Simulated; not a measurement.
## 5-layer 1T-TiS2 (AA) in a perpendicular field

Wanted: the out-of-plane response of the 5-layer 1T-TiS2 (AA). A positive field points along +c.

Main program and level: unnamed code; plane-wave DFT, PBE-D3(BJ), built-in PAW.

This is a report of a sequence of runs, with most program output left out.

## Step 1: Starting point

The cell holds 15 atoms: 10 S and 5 Ti. Cell: a = 3.410 Å, b = 3.410 Å, c = 86.169 Å, α = 90.0°, β = 90.0°, γ = 120.0°. Regions: layer 1: 1T-TiS2, 3 atoms (2 S and 1 Ti); layer 2: 1T-TiS2, 3 atoms (2 S and 1 Ti); layer 3: 1T-TiS2, 3 atoms (2 S and 1 Ti); layer 4: 1T-TiS2, 3 atoms (2 S and 1 Ti); layer 5: 1T-TiS2, 3 atoms (2 S and 1 Ti). Vacuum lies along c.

## Step 2: Relaxing the slab

The starting cell is a guess, so the in-plane lattice and the atoms are relaxed first, with the slab cut off from its images along the normal.

input.yaml

```yaml
crystal:
  lattice:
    - [3.41, 0.0, 0.0]
    - [-1.705, 2.9531466269, 0.0]
    - [0.0, 0.0, 86.1694144623]
  atoms:
    - { symbol: S, position: [0.6666666667, 0.3333333333, 0.3400278415] }
    - { symbol: Ti, position: [0.0, 0.0, 0.3580962183] }
    - { symbol: S, position: [0.3333333333, 0.6666666667, 0.376164595] }
    - { symbol: S, position: [0.6666666667, 0.3333333333, 0.4109797324] }
    - { symbol: Ti, position: [0.0, 0.0, 0.4290481091] }
    - { symbol: S, position: [0.3333333333, 0.6666666667, 0.4471164859] }
    - { symbol: S, position: [0.6666666667, 0.3333333333, 0.4819316232] }
    - { symbol: Ti, position: [0.0, 0.0, 0.5] }
    - { symbol: S, position: [0.3333333333, 0.6666666667, 0.5180683768] }
    - { symbol: S, position: [0.6666666667, 0.3333333333, 0.5528835141] }
    - { symbol: Ti, position: [0.0, 0.0, 0.5709518909] }
    - { symbol: S, position: [0.3333333333, 0.6666666667, 0.5890202676] }
    - { symbol: S, position: [0.6666666667, 0.3333333333, 0.623835405] }
    - { symbol: Ti, position: [0.0, 0.0, 0.6419037817] }
    - { symbol: S, position: [0.3333333333, 0.6666666667, 0.6599721585] }
  periodic: [true, true, false]
kpoints:
  mp_grid: { grid: [12, 12, 1] }
hamiltonian:
  xc: pbe
  dispersion: d3bj
scf:
  occupations: { method: fermi_dirac, width: 0.05 }
  convergence: { dr2_threshold: 1.0e-09 }
relax:
  f_tol: 0.004
  max_steps: 90
  cell: {}
output:
  write_potential: true
  write_density: true
  volumetric_format: npy
```

The run is started by

```
$ dft run input.yaml --threads 4 --pin off --max-ram 12288MiB --backend cpu --events-out ev --progress --plain --runs-dir out
```

Run time: 3 min. Hardware: 4 threads of AMD EPYC 9R14 (Zen 4), shared host; peak memory 2.4 GiB; 12 min of CPU time.

The steps of the relaxation:

```tsv
step	energy less that of the first step (eV)	largest force component (eV/Å)	volume (Å³)
1	0.0000	1.5562	867.75
2	-1.0549	0.5062	859.81
3	-1.2149	0.0633	843.96
4	-1.2629	0.0571	837.86
5	-1.3120	0.0331	838.82
6	-1.3563	0.0368	839.78
7	-1.3817	0.0257	841.44
8	-1.3883	0.0527	841.76
9	-1.3905	0.0374	843.42
10	-1.3915	0.0029	842.78
11	-1.3915	0.0031	842.68
12*	-1.3910	0.0031	842.68
```

Relaxation steps marked * repeat the geometry before them on a plane-wave basis chosen anew for their cell, so energy and pressure can jump there.

The run keeps the 12 symmetry operations that it works with, so distortions that break them were not tested.

```tsv
cell as run	before	after	change
a (Å)	3.410	3.360	-1.5 %
b (Å)	3.410	3.360	-1.5 %
```

The atoms that moved most (Å, along periodic axes as changes of fractional coordinates times the final cell, across vacuum about the mean position):

```tsv
atom	dx	dy	dz	length
S15	0.000	0.000	-1.248	1.248
S1	0.000	0.000	1.248	1.248
Ti14	0.000	0.000	-1.129	1.129
Ti2	0.000	0.000	1.129	1.129
S13	0.000	0.000	-0.999	0.999
S3	0.000	0.000	0.999	0.999
S12	0.000	0.000	-0.699	0.699
S4	0.000	0.000	0.699	0.699
```

Numbers from this step:

```
energy at zero smearing : -21543.8570 eV
```

The lattice constant a goes from 3.410 to 3.360 Å.

## Step 3: Single point, field 0, start network

A sawtooth potential applies the field, turning back in the middle of the vacuum. With the dipole correction the typed value is the field outside the slab. The induced dipole is small, so the SCF threshold is tight.

The cell differs from the one that the last finished run ended in (c 86.169 → 43.074 Å).

input.yaml

```yaml
crystal:
  lattice:
    - [3.3603793368, 0.0, 0.0]
    - [-1.6801896684, 2.910173872, 0.0]
    - [0.0, 0.0, 43.0740789172]
  atoms:
    - { symbol: S, position: [0.6666666667, 0.3333333333, 0.2089423669] }
    - { symbol: Ti, position: [0.0, 0.0, 0.2423414886] }
    - { symbol: S, position: [0.3333333333, 0.6666666667, 0.2754610375] }
    - { symbol: S, position: [0.6666666667, 0.3333333333, 0.3381433013] }
    - { symbol: Ti, position: [0.0, 0.0, 0.3713275808] }
    - { symbol: S, position: [0.3333333333, 0.6666666667, 0.4044978067] }
    - { symbol: S, position: [0.6666666667, 0.3333333333, 0.4668258244] }
    - { symbol: Ti, position: [0.0, 0.0, 0.5] }
    - { symbol: S, position: [0.3333333333, 0.6666666667, 0.5331741756] }
    - { symbol: S, position: [0.6666666667, 0.3333333333, 0.5955021933] }
    - { symbol: Ti, position: [0.0, 0.0, 0.6286724192] }
    - { symbol: S, position: [0.3333333333, 0.6666666667, 0.6618566987] }
    - { symbol: S, position: [0.6666666667, 0.3333333333, 0.7245389625] }
    - { symbol: Ti, position: [0.0, 0.0, 0.7576585114] }
    - { symbol: S, position: [0.3333333333, 0.6666666667, 0.7910576331] }
kpoints:
  mp_grid: { grid: [18, 18, 1] }
  band_path:
    path: [[0, 0, 0], [0.5, 0, 0], [0.33333333, 0.33333333, 0], [0, 0, 0]]
    npoints: 16
hamiltonian:
  xc: pbe
  dispersion: d3bj
scf:
  occupations: { method: fermi_dirac, width: 0.02585 }
  convergence: { dr2_threshold: 1.0e-10 }
efield:
  axis: 3
  dipole_correction: true
  ramp_position: 0.97
  ramp_width: 0.06
  amplitude: 0
output:
  dos: { projected: true, e_range: [-6, 5] }
  bader: true
  write_potential: true
  write_density: true
  volumetric_format: npy
  elf: true
```

Elapsed: 66 s, on 4 threads; peak memory 2 GiB.

This step gave:

```yaml
energy_at_zero_smearing: -21543.8563 eV
work_function_upper_face: 5.834 eV
dipole_along_the_normal: -1.08e-7 e·Å
```

The electron's electrostatic potential energy less the Fermi level oscillates, so the rows of the table below give means over windows of 5.53 Å about each position, cut where the curve ends. Its maxima inside the range that stand out by 2 % of the span (Å: eV): 13.2: -0.126, 18.7: -0.191, 24.4: -0.191, 29.9: -0.126. Its minima: 10.5: -7.42, 16.0: -7.46, 21.5: -7.46, 27.1: -7.46, 32.6: -7.42.

Running mean over a fixed 2.5 Å (it still follows the layers) of the planar mean; the ramp of the sawtooth is left out. Table of electron's electrostatic potential energy less the Fermi level by z; means over each step:

z (Å), electron's electrostatic potential energy less the Fermi level (eV) and a bar from the least value:
```
     6.35       3.88 ##############################
    11.88      -4.02 
    17.41      -4.06 
    22.94      -4.06 
    28.47      -4.04 
    34.00      -2.24 #######
```

The density of states has structure finer than the step of the table below, so its rows give means over 0.2 eV, whole bins alone (the curve runs from -6 to 1.28 eV). Peaks (eV: height): -4.57: 20.2, -4.43: 25.0, -4.26: 19.9, -2.91: 28.5, -2.66: 43.1, -2.36: 18.1, 0.73: 21.3.

The density of states by energy, zero at the Fermi level; means over each step:

```tsv
energy (eV)	density of states (states/eV a cell)
-5.8	0
-5.6	0.0317
-5.4	2.78
-5.2	5.98
-5.0	6.92
-4.8	10.1
-4.6	16.8
-4.4	12.7
-4.2	11.0
-4.0	11.1
-3.8	9.65
-3.6	7.86
-3.4	10.6
-3.2	10.5
-3.0	17.1
-2.8	29.9
-2.6	28.2
-2.4	12.6
-2.2	13.7
-2.0	11.1
-1.8	12.6
-1.6	13.2
-1.4	13.6
-1.2	11.4
-1.0	6.35
-0.8	4.96
-0.6	3.76
-0.4	2.62
-0.2	1.90
0.0	1.76
0.2	4.21
0.4	7.33
0.6	11.1
0.8	16.1
1.0	8.21
```

Projected DOS per atom over height of the atomic layer and energy from the Fermi level. Layers: S Ti S S Ti S S Ti S S Ti S S Ti S from below.

Ten even steps from '0' (0.00 states/eV) to '9' (2.32 states/eV), each cell a mean:
```
050050050050050
191191191191191
050050050050050
020010010010020
000000000000000
101101000101101
202101101101202
414313313313414
514414414414415
414313414313414
423424424424324
566555555555665
767777767777767
323323323323323
312312212213213
523212212212325
523213313312325
225626525626522
113323323323311
112212111212211
000000000000000
000000000000000
```
Columns: height of the atomic layer (Å) from 9 to 34.1 (not evenly spaced); rows upwards: energy from the Fermi level (eV) from -5.96 to 1.24.

The electronic bands at the labelled points (eV, zero at the Fermi level):

```tsv
point	band 57	band 58	band 59	band 60	band 61	band 62	band 63	band 64
Γ	0.17	0.17	0.20	0.20	0.55	0.55	0.56	0.56
halfway	-1.07	-1.02	-0.81	-0.59	0.36	0.41	0.47	0.51
M	-1.31	-1.25	-1.21	-1.15	-0.06	0.03	0.12	0.18
halfway	-2.15	-1.98	-1.80	-1.65	0.66	0.74	0.84	0.93
K	-2.31	-2.31	-2.22	-2.22	1.32	1.32	1.33	1.33
halfway	-1.22	-1.09	-0.99	-0.93	0.77	0.80	0.86	0.91
Γ	0.17	0.17	0.20	0.20	0.55	0.55	0.56	0.56
```

Valence density in the ca plane at fractional y = 0.000, with atoms of Ti within 0.2 Å of it. It is the smooth field of the valence electrons, not physical close to the nuclei.

Ten steps, logarithmic in the rise over the least value, from '0' (0.00 × 1e0 e/Å³) to '9' (9.58 × 1e0 e/Å³), each cell a mean:
```
00000000000000000001125899621100001123799732
00000000000000000011223676422110001223576532
00000000000000000012333333333211112233333333
00000000000000000123333222333321112333222233
00000000000000000123333222333321123333222233
00000000000000000112333222333321112333222233
00000000000000000012223454332211011223355332
00000000000000000001124788522110001123688632
00000000000000000001125999721100000114899841
```
Columns run along c (16.0 Å, from fractional 0.04 to 0.41 of the cell), rows up along a (3.4 Å). Atoms in or near the plane, at fractional coordinates: Ti at (0.24, 0.00), Ti at (0.37, 0.00).

Electrostatic potential energy in the ca plane at fractional y = 0.000, with atoms of Ti within 0.2 Å of it. With pseudopotentials it is smooth inside the atoms' cores, unlike the true potential.

Values in eV, 5 rows by 16 columns, each cell a mean:
```
  9   9   9   9   9   9   9   4 -23 -21   5   8   8  -5 -30  -7
  9   9   9   9   9   9   8   3  -2  -1   3   8   6   2  -4   1
  9   9   9   9   9   9   7   1   4   3   1   7   4   1   4   2
  9   9   9   9   9   9   8   4  -7  -6   4   8   6   1 -12   0
  9   9   9   9   9   9   9   4 -27 -25   5   8   8  -7 -33 -10
```
Columns run along c (16.0 Å, from fractional 0.04 to 0.41 of the cell; values clipped at the 3rd and 97th percentile), rows up along a (3.4 Å). Atoms in or near the plane, at fractional coordinates: Ti at (0.24, 0.00), Ti at (0.37, 0.00).

ELF in the ca plane at fractional y = 0.000, with atoms of Ti within 0.2 Å of it. It is the smooth field of the valence electrons, not physical close to the nuclei.

Ten even steps from '0' (0.00) to '9' (0.80), each cell a mean:
```
00000000000000000001103746511100000112745621
00000000000000000124532565324420013442466424
00000000000000001367885211378851036886211268
00000000000000013689998423799972148999522689
00000000000000014799998524799983159999633699
00000000000000002579996312589962048998411489
00000000000000000246763233257631025664233236
00000000000000000012212767412210001221677612
00000000000000000000004614600000000102722620
```
Columns run along c (16.0 Å, from fractional 0.04 to 0.41 of the cell), rows up along a (3.4 Å). Atoms in or near the plane, at fractional coordinates: Ti at (0.24, 0.00), Ti at (0.37, 0.00).

The work function of the upper face is 5.83 eV.

## Step 4: Single point, field 0.03 V/Å

input.yaml, as its differences from that of step 3:

```diff
@@ -37,6 +37,4 @@
   ramp_width: 0.06
-  amplitude: 0
+  amplitude: 0.03
 output:
-  dos: { projected: true, e_range: [-6, 5] }
-  bader: true
   write_potential: true
@@ -44,2 +42 @@
   volumetric_format: npy
-  elf: true
```

It took 44 s on 4 threads; peak memory 1.9 GiB; 2.9 min of CPU time.

The dipole is 0.0434 e·Å.

## Step 5: Atoms held, field -0.03 V/Å

input.yaml, as its differences from that of step 4:

```diff
@@ -37,3 +37,3 @@
   ramp_width: 0.06
-  amplitude: 0.03
+  amplitude: -0.03
 output:
```

Elapsed: 42 s, on 4 threads; peak memory 1.9 GiB; 2.7 min of CPU time.

The dipole is -0.0434 e·Å.

## Step 6: Atoms held, field 0.15 V/Å

input.yaml, as its differences from that of step 5:

```diff
@@ -37,3 +37,3 @@
   ramp_width: 0.06
-  amplitude: -0.03
+  amplitude: 0.15
 output:
```

Run time: 44 s. Hardware: 4 threads; peak memory 1.9 GiB; 2.9 min of CPU time.

The dipole is 0.217 e·Å.

## Step 7: Single point, field 0.25 V/Å

input.yaml, as its differences from that of step 6:

```diff
@@ -37,3 +37,3 @@
   ramp_width: 0.06
-  amplitude: 0.15
+  amplitude: 0.25
 output:
```

Run time: 44 s. Hardware: 4 threads; peak memory 1.9 GiB; 2.9 min of CPU time.

The dipole is 0.362 e·Å.

## Step 8: Single point, field -0.25 V/Å

input.yaml, as its differences from that of step 7:

```diff
@@ -37,4 +37,6 @@
   ramp_width: 0.06
-  amplitude: 0.25
+  amplitude: -0.25
 output:
+  dos: { projected: true, e_range: [-6, 5] }
+  bader: true
   write_potential: true
@@ -42 +44,2 @@
   volumetric_format: npy
+  elf: true
```

The job ended after 71 s (4 threads; peak memory 1.9 GiB; 4.7 min of CPU time).

The dipole is -0.362 e·Å.

## Step 9: Response, atoms held

This step: plane-wave DFT, PBE-D3(BJ), built-in PAW; response to a field along the normal, atoms held.

The dipoles give the slope, and the difference of two potentials shows where the field is screened.

This step gave:

| Quantity | Value |
| --- | --- |
| equivalent conductor thickness p/(ε₀AE) | 26.76 Å |
| distance between the outer atoms | 25.07 Å |

The dipole of the cell by applied field:

```tsv
applied field (V/Å)	dipole of the cell (e·Å)
-0.250	-0.362
-0.030	-0.0434
0.000	0
0.030	0.0434
0.150	0.217
0.250	0.362
```

Local field over the applied field, running mean. From the potentials at -0.03 and 0.03 V/Å; running mean over 2.5 Å. The local field over applied field by z:

```tsv
z (Å)	local field over applied field
6	0.975
8	0.501
10	0.0313
12	0.0291
14	0.0403
16	0.00325
18	0.00114
20	0.00190
22	0.00102
24	0.00195
26	0.00275
28	0.0116
30	0.0437
32	0.0171
34	0.145
36	0.814
38	0.997
```

The induced electron density oscillates, so the rows of the table below give means over windows of 1 Å about each position, cut where the curve ends. Its maxima inside the range that stand out by 2 % of the span (Å: e/Å³ per V/Å): 8.1: 0.00381, 9.3: 9.5e-4, 11.1: 3.9e-4, 13.8: 4.0e-4, 16.6: 9.5e-5, 27.2: 1.5e-4, 30.5: 5.9e-4, 32.9: 6.4e-4, 34.1: -7.3e-4. Its minima: 9.0: 7.3e-4, 10.2: -6.4e-4, 12.6: -5.9e-4, 15.9: -1.5e-4, 26.5: -9.5e-5, 29.3: -4.0e-4, 32.0: -3.9e-4, 33.8: -9.5e-4, 35.0: -0.00381.

Electrons, planar mean, per unit field. The induced electron density by z; means over each step:

```tsv
z (Å)	induced electron density (e/Å³ per V/Å)
5	1.3e-5
6	1.3e-4
7	0.00103
8	0.00322
9	0.00111
10	-1.9e-4
11	1.6e-4
12	-1.0e-4
13	-2.4e-4
14	3.0e-4
15	1.3e-4
16	-7.2e-5
17	6.3e-5
18	-3.2e-5
19	4.9e-6
20	1.0e-5
21	-8.3e-6
22	9.2e-6
23	-9.8e-6
24	-9.3e-6
25	3.8e-5
26	-6.0e-5
27	6.0e-5
28	-1.1e-4
29	-2.9e-4
30	1.7e-4
31	1.5e-4
32	-1.8e-4
33	2.6e-4
34	-1.0e-3
35	-0.00321
36	-0.00118
37	-1.6e-4
38	-1.7e-5
```

By hand: between -0.03 and 0.03 V/Å the dipole changes by 0.08678 e·Å, a slope of 1.446 e·Å²/V. A perfect conductor of thickness t has p = ε₀AEt, so t = 180.95 × 1.446 / 9.779 = 26.76 Å (e/ε₀ = 180.95 V·Å, A in Å²).

The induced dipole is that of a conductor 26.76 Å thick.

## Step 10: Varying the input

This step: plane-wave DFT, PBE-D3(BJ), built-in PAW.

An input spoilt on purpose, to show how the run answers: it repeats the earlier run at 0.03 V/Å with crystal.lattice to [[2.35226554, 0.0, -0.0], [-1.17613277, 2.03712171, -0.0], [0.0, 0.0, 30.15185524]], and scf.max_iter set to 50.

The cell differs from the one that the last finished run ended in (a 3.360 → 2.352 Å, b 3.360 → 2.352 Å, c 43.074 → 30.152 Å).

input.yaml, as its differences from that of step 8:

```diff
@@ -2,5 +2,5 @@
   lattice:
-    - [3.3603793368, 0.0, 0.0]
-    - [-1.6801896684, 2.910173872, 0.0]
-    - [0.0, 0.0, 43.0740789172]
+    - [2.35226554, 0.0, 0.0]
+    - [-1.17613277, 2.03712171, 0.0]
+    - [0.0, 0.0, 30.15185524]
   atoms:
@@ -32,2 +32,3 @@
   convergence: { dr2_threshold: 1.0e-10 }
+  max_iter: 50
 efield:
@@ -37,6 +38,4 @@
   ramp_width: 0.06
-  amplitude: -0.25
+  amplitude: 0.03
 output:
-  dos: { projected: true, e_range: [-6, 5] }
-  bader: true
   write_potential: true
@@ -44,2 +43 @@
   volumetric_format: npy
-  elf: true
```

The job ended after 29 s (4 threads; peak memory 0.88 GiB; 1.9 min of CPU time).

```tsv
quantity	this run	earlier run	difference
dipole along the normal (e·Å)	0.01655	0.04339	-0.027
```

It moves by -0.0268 e·Å.

With this change the program also warns of density in the ramp of the sawtooth; these numbers are not the system's.

## Step 11: Varying the input

Another changed input: it repeats the earlier run at 0.03 V/Å with scf.occupations.width from 0.02585 removed, scf.occupations.method from fermi_dirac to tetrahedron and basis.xc_grid to 2.

input.yaml, as its differences from that of step 10:

```diff
@@ -2,5 +2,5 @@
   lattice:
-    - [2.35226554, 0.0, 0.0]
-    - [-1.17613277, 2.03712171, 0.0]
-    - [0.0, 0.0, 30.15185524]
+    - [3.3603793368, 0.0, 0.0]
+    - [-1.6801896684, 2.910173872, 0.0]
+    - [0.0, 0.0, 43.0740789172]
   atoms:
@@ -30,5 +30,4 @@
 scf:
-  occupations: { method: fermi_dirac, width: 0.02585 }
+  occupations: { method: tetrahedron }
   convergence: { dr2_threshold: 1.0e-10 }
-  max_iter: 50
 efield:
@@ -43 +42,3 @@
   volumetric_format: npy
+basis:
+  xc_grid: 2
```

It took 71 s on 4 threads; peak memory 1.9 GiB.

Numbers from this step:

* dipole along the normal: 0.04337 e·Å

The electronic bands at the labelled points (eV, zero at the Fermi level):

```tsv
point	band 57	band 58	band 59	band 60	band 61	band 62	band 63	band 64
Γ	0.16	0.16	0.19	0.19	0.54	0.54	0.54	0.54
halfway	-1.08	-1.03	-0.82	-0.60	0.34	0.40	0.46	0.50
M	-1.32	-1.26	-1.22	-1.16	-0.07	0.01	0.10	0.17
halfway	-2.16	-1.99	-1.81	-1.66	0.64	0.72	0.82	0.91
K	-2.32	-2.32	-2.24	-2.23	1.30	1.31	1.31	1.32
halfway	-1.23	-1.10	-1.00	-0.94	0.75	0.79	0.84	0.90
Γ	0.16	0.16	0.19	0.19	0.54	0.54	0.54	0.54
```

```tsv
quantity	this run	earlier run	difference
dipole along the normal (e·Å)	0.04337	0.04339	-1.6e-5
```

The dipole moves by under 0.5 % or 5e-5 e·Å. The run took 45 SCF cycles against 17.

Of the bands kept, 9 cross the Fermi level on this path.

## Step 12: Results

```yaml
gap_without_field: none
work_function_upper_face: 5.83 eV
equivalent_conductor_thickness_atoms_held: 26.8 Å
```

**Reading.** The induced dipole equals that of a perfect conductor 26.76 Å thick, while the outer atoms lie 25.07 Å apart. There is no gap over 0.03 eV, with or without the field. The main runs have no spin polarisation; a magnetic state could lie lower and would change these results.

[Logs are printed without paths, hosts, clocks, repeated set-up lines and the standing remarks that a program may print on its own settings, such as how far it seeks lower states.]

[Hosts, paths, dates, database ids (printed as entryN), source tags and the programs' standing remarks are cut or masked in the printed files.]

[Maps of the electrostatic potential energy from the program leave out the sawtooth potential of an applied field or a dipole correction, so their vacuum need not be flat; planar profiles and work functions include it.]

[The density of states shown here was stored with 400 of the rows of the run's finer table, so its peaks can read low, often by over a quarter, or be missed, and its means over a window can be off by a tenth or more.]
